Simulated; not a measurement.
# Offsets and T(E) for GaN/AlN, part 5 of 5

Is the second crystal in GaN/AlN a barrier for electrons, for holes, or both? The lead is GaN wurtzite(0001) and the layer set into it AlN wurtzite(0001), on a common net of side 3.22 Å (+0.0 % and +2.9 % against typed lattice constants near PBE's). Layer spacings come from each crystal relaxed along the normal on that net, and the joins take bond lengths estimated from both crystals. The first steps treat the bulk crystals alone. PBEsol has lattice constants of its own, so the true strain differs.

PBEsol DFT, plane waves, PAW files (the session's first sound run).

So far. Step 11 (Relaxing the interfaces): The largest force component on a free atom ends at 0.015 eV/Å. Step 13 (Band offsets on the relaxed joins): The valence offset is -0.37 eV. The program warns that the averaged potential varies by up to 0.53 eV inside a window, over its limit of 0.03 eV, so these middles are not quite bulk-like. The climbs have opposite signs, a built-in field, so the offset depends on where the windows lie.

**14. A repeat with changed settings**

This step: PBEsol DFT, plane waves, PAW files; ballistic transmission by layer matching, the first crystal as both leads; changed: total_charge = 6.

System of this step: GaN (16) / AlN (4). The cell holds 20 atoms: 10 N, 8 Ga and 2 Al. Cell: a = 3.220 Å, b = 3.220 Å, c = 25.490 Å, α = 90.0°, β = 90.0°, γ = 120.0°. Regions: 0: GaN, 16 atoms (8 N and 8 Ga); 1: AlN, 4 atoms (2 N and 2 Al). The structure's axis is c. The cell carries charge +6.

This run repeats an earlier one, its twin (the barrier run, GaN 16 / AlN 4), with one setting changed (total_charge; files written aside). The setting was drawn as a possible misstep, on purpose. Where the input is shown as a difference, that is against the step before, not the twin.

File input.yaml:

```yaml
crystal:
  lattice:
    - [3.22, 0.0, 0.0]
    - [-1.61, 2.7886018002, 0.0]
    - [0.0, 0.0, 25.4904166783]
  atoms:
    - { symbol: "N", position: [0.3333333333, 0.6666666667, 0.0] }
    - { symbol: Ga, position: [0.6666666667, 0.3333333333, 0.0243723542] }
    - { symbol: "N", position: [0.6666666667, 0.3333333333, 0.1011305533] }
    - { symbol: Ga, position: [0.3333333333, 0.6666666667, 0.1255029074] }
    - { symbol: "N", position: [0.3333333333, 0.6666666667, 0.2022611065] }
    - { symbol: Ga, position: [0.6666666667, 0.3333333333, 0.2266334607] }
    - { symbol: "N", position: [0.6666666667, 0.3333333333, 0.3033916598] }
    - { symbol: Ga, position: [0.3333333333, 0.6666666667, 0.3277640139] }
    - { symbol: "N", position: [0.3333333333, 0.6666666667, 0.404522213] }
    - { symbol: Ga, position: [0.6666666667, 0.3333333333, 0.4288945672] }
    - { symbol: "N", position: [0.6666666667, 0.3333333333, 0.5056527663] }
    - { symbol: Ga, position: [0.3333333333, 0.6666666667, 0.5300251205] }
    - { symbol: "N", position: [0.3333333333, 0.6666666667, 0.6067833195] }
    - { symbol: Ga, position: [0.6666666667, 0.3333333333, 0.6311556737] }
    - { symbol: "N", position: [0.6666666667, 0.3333333333, 0.7079138728] }
    - { symbol: Ga, position: [0.3333333333, 0.6666666667, 0.732286227] }
    - { symbol: "N", position: [0.3333333333, 0.6666666667, 0.8083705106] }
    - { symbol: Al, position: [0.6666666667, 0.3333333333, 0.8288302337] }
    - { symbol: "N", position: [0.6666666667, 0.3333333333, 0.9038482976] }
    - { symbol: Al, position: [0.3333333333, 0.6666666667, 0.9243080207] }
kpoints:
  mp_grid: { grid: [12, 12, 1] }
scf:
  occupations: { method: fixed }
  max_iter: 120
hamiltonian:
  xc: pbesol
output:
  eigenvalues: true
  transmission:
    leads: [[6, 10]]
    kpoints: [[0.0, 0.0]]
    e_range: [-1.5, 3.8]
    de: 0.07
  write_potential: true
  write_density: true
  volumetric_format: npy
total_charge: 6
```

Run with:

```sh
$ dft run input.yaml --threads 8 --pin off --max-ram 16384MiB --backend cpu --events-out ev --progress --plain --runs-dir out
```

Numbers of over 12 decimals in the logs are rounded to 6 here.

Output:

```text
Engine: dft, x86_64-unknown-linux-gnu
Pseudopotentials: kind: paw
Pseudopotential: N, paw, valence charge 5, recommended cutoff 420 eV (normal), N.paw
Pseudopotential: Ga, paw, valence charge 13, recommended cutoff 420 eV (normal), Ga.paw
Pseudopotential: Al, paw, valence charge 3, recommended cutoff 420 eV (normal), Al.paw
Functional definition: PBEsol
  exchange = pbesol_x
  correlation = pbesol_c
Crystal: 20 atoms, lattice volume = 228.886 Å³
Basis set: ecut = 420 eV, 4549 PW (Γ)
Bands: 97, of which v1, the nominal top of the filled ones, is band 77 counted from 1 (76 counted from 0)
Symmetry: 6 space group operations
Space group: P3m1 (ITA 156), of the structure as read, at distance tolerance 6.1e-5 Å
k-points: 19 of 144 (time reversal used)
Non-local potential: N, projectors of the file, l = 0: 2, l = 1: 2, l = 2: 1
Non-local potential: Ga, projectors of the file, l = 0: 2, l = 1: 2, l = 2: 3, l = 3: 1
Non-local potential: Al, projectors of the file, l = 0: 2, l = 1: 2, l = 2: 1
PAW form: soft (Blöchl's): semilocal exchange-correlation on the pseudo side does not see the compensation charge
PAW frozen core: N, regenerated for the run's functional, and the local potential with it (the file was generated under x = pbe(κ = 0.804, μ = 0.219515), c = pbe(β = 0.066725))
PAW frozen core: Ga, regenerated for the run's functional, and the local potential with it (the file was generated under x = pbe(κ = 0.804, μ = 0.219515), c = pbe(β = 0.066725))
PAW frozen core: Al, regenerated for the run's functional, and the local potential with it (the file was generated under x = pbe(κ = 0.804, μ = 0.219515), c = pbe(β = 0.066725))
PAW one-centre angular grid: N, 110 points (default); XC on 64 Gauss nodes
PAW one-centre angular grid: Ga, 590 points (default); XC on 64 Gauss nodes
PAW one-centre angular grid: Al, 110 points (default); XC on 64 Gauss nodes
Initial density: superposition of atomic densities (neutral atoms scaled as one to the charged cell's electrons: chi_scale 0, normalization atom), corrected by the library's trained network
Initial wavefunctions: pseudopotential atomic-orbital guess
Functional: x = pbesol(κ = 0.804, μ = 0.123457), c = pbesol(β = 0.046)
SCF iter   1: F=—  HF=-35243.027824 eV  |F-HF|=—  |Δ(HF+E_count)|=         —  Δρ=4.31e-1  dr2=2.28e4  ethr=1.77e-3  ⟨swp⟩=7.7  Hψ=8069  notcnv=0  defer=335
preconditioner: auto → Resta (q_TF=auto, 2.554 Å⁻¹)  ε∞=3.3  [insulator: Δε(μ)=0.125 eV  Ē_g=18.667 eV  n_scr=74 (ndim 8)  ℏωp=28.4 eV  f_vac=0.003  ε∞_Penn≈3.3]
SCF iter   2: F=—  HF=-53513.631984 eV  |F-HF|=—  |Δ(HF+E_count)|=    1.83e4  Δρ=2.33e0  dr2=3.51e5  ethr=1.77e-3  ⟨swp⟩=45.0  Hψ=76854  notcnv=14  defer=379  recentre
[...]
SCF iter  42: F=—  HF=-34840.565674 eV  |F-HF|=—  |Δ(HF+E_count)|=   4.31e-7  Δρ=4.57e-5  dr2=4.09e-5  ethr=1.49e-9  ⟨swp⟩=1.0  Hψ=1612  notcnv=0  defer=318  recentre
SCF iter  43: F=—  HF=-34840.565673 eV  |F-HF|=—  |Δ(HF+E_count)|=   4.42e-7  Δρ=1.12e-5  dr2=2.21e-6  ethr=1.49e-9  ⟨swp⟩=1.0  Hψ=1612  notcnv=0  defer=318
SCF iter  44: F=—  HF=-34840.565673 eV  |F-HF|=—  |Δ(HF+E_count)|=   1.17e-7  Δρ=2.71e-5  dr2=3.48e-5  ethr=1.43e-9  ⟨swp⟩=1.0  Hψ=1612  notcnv=0  defer=318  recentre
SCF iter  45: F=—  HF=-34840.565673 eV  |F-HF|=—  |Δ(HF+E_count)|=   1.15e-7  Δρ=5.52e-6  dr2=2.90e-7  ethr=1.43e-9  ⟨swp⟩=1.0  Hψ=1612  notcnv=0  defer=318
SCF iter  46: F=—  HF=-34840.565673 eV  |F-HF|=—  |Δ(HF+E_count)|=   9.36e-9  Δρ=8.25e-6  dr2=2.98e-6  ethr=1.88e-10  ⟨swp⟩=1.0  Hψ=1612  notcnv=0  defer=318  recentre
SCF iter  47: F=—  HF=-34840.565673 eV  |F-HF|=—  |Δ(HF+E_count)|=   2.72e-9  Δρ=5.02e-6  dr2=1.05e-6  ethr=1.88e-10  ⟨swp⟩=1.0  Hψ=1612  notcnv=0  defer=318
SCF iter  48: F=—  HF=-34840.565673 eV  |F-HF|=—  |Δ(HF+E_count)|=   1.11e-8  Δρ=8.96e-6  dr2=4.56e-6  ethr=1.88e-10  ⟨swp⟩=1.0  Hψ=1612  notcnv=0  defer=318  recentre
SCF iter  49: F=-34840.565673 eV  HF=-34840.565673 eV  |F-HF|=5.30e-8  |Δ(HF+E_count)|=   9.08e-9  Δρ=2.31e-6  dr2=6.15e-8  ethr=6.49e-11  ⟨swp⟩=20.4  Hψ=12933  notcnv=0
SCF 1 converged in 49 iterations: F = -34840.565673 eV  dr2 = 6.15e-8
[...]
WARN: output.transmission: not made: transmission: the occupations are fixed, or their smearing has no width, and the bands show no gap above the filled ones: solve more bands, or use a smearing of finite width. The run goes on to what it still can, and will not end as completed
SCF converged after 49 iterations
Free energy (F): -34840.565673 eV
Harris-Foulkes:  -34840.565673 eV  (|F-HF|=5.30e-8)
Internal energy: -34840.565673 eV  (E = F + TS)
E sigma→0 (E₀):  -34840.565673 eV
Fermi energy:    8.209437 eV
--- Per-component energies (eV) ---
  E_band       = -165.233732
  E_kinetic    = 2177.379792
  E_local      = -25794.776305  (includes V_loc(G=0)·N_el)
  E_nonlocal   = 3899.764810
  E_hartree    = 12141.039994
  E_xc         = -1150.339692
  E_vxc        = -1191.664999  (∫ρ·V_xc dr)
  E_paw        = -17755.521330  (= ΣΔE_a)
  E_vpaw       = -3538.014662  (= ΣTr[D̂ρ^β])
  E_aug_tail   = 0.000468  (compensation charges beyond the density's cutoff)
  E_ewald      = -8365.336499
  E_core_change = 7.223089  (= ΣΔE_core)
  E_smearing   = -0.000000  (= −TS)
  E_closure    = -0.000000  (closes the sum)
  E_deformation_potential = 105.022623  (in the stress; not in F)
  Σ components = -34840.565673   (vs F -34840.565673, Δ=0.00e0)
--- Band table (eV; the first three rows and the last of 19) ---
  k-point 0: bands = [... 73 lower, 8.1103, 8.1103, 8.2094, 8.2094, 8.2522, 8.2921, 8.2921, 10.8733, ... 16 higher]
  k-point 1: bands = [... 73 lower, 7.8593, 8.0053, 8.0423, 8.0446, 8.1451, 8.1933, 8.2356, 11.3373, ... 16 higher]
  k-point 2: bands = [... 73 lower, 7.6339, 7.7985, 7.8441, 7.8627, 7.9654, 7.9997, 8.0739, 12.2030, ... 16 higher]
  k-point 18: bands = [... 73 lower, 6.2074, 6.2212, 6.2449, 6.9112, 6.9120, 7.0453, 7.0643, 14.4788, ... 16 higher]
Error: transmission: the occupations are fixed, or their smearing has no width, and the bands show no gap above the filled ones: solve more bands, or use a smearing of finite width
```

The job ended after 49 s (8 threads of Intel Xeon at 2.70GHz, shared host; peak memory 1.3 GiB).

The run ended with an error after its SCF cycle had converged; no result of it is taken.

The program's message: “Error: transmission: the occupations are fixed, or their smearing has no width, and the bands show no gap above the filled ones: solve more bands, or use a smearing of finite width”

The fault put into the input: a charge that the system can't hold (total_charge = 6).

**15. Results**

```yaml
valence_band_offset_barrier_less_lead: -0.582 eV
conduction_band_offset_barrier_less_lead: 1.08 eV
valence_band_offset_relaxed_joins: -0.367 eV
conduction_band_offset_relaxed_joins: 1.29 eV
```

On joins as laid the valence offset is -0.58 eV and the conduction offset +1.08 eV. The second crystal's gap straddles the lead's (type I), so it is a barrier for electrons and for holes. The averaged potential climbs by up to 0.79 eV across a window, a built-in field, so the offset depends on where it is read. The offsets join the lowest edges, whatever their valley, so carriers of one wavevector can meet a higher barrier. On relaxed joins the offsets are -0.37 and +1.29 eV. The averaged potential varies inside a window by more than the smaller offset, so the type isn't settled. A semilocal functional narrows gaps, and that error enters the offsets. The transmission is the mean over the listed wavevectors alone, without spin-orbit coupling.

[Logs are printed without paths, hosts, clocks, repeated set-up lines and the standing remarks that a program may print on its own settings, such as how far it seeks lower states.]

[Hosts, paths, dates, database ids (printed as entryN), source tags and the programs' standing remarks are cut or masked in the printed files.]
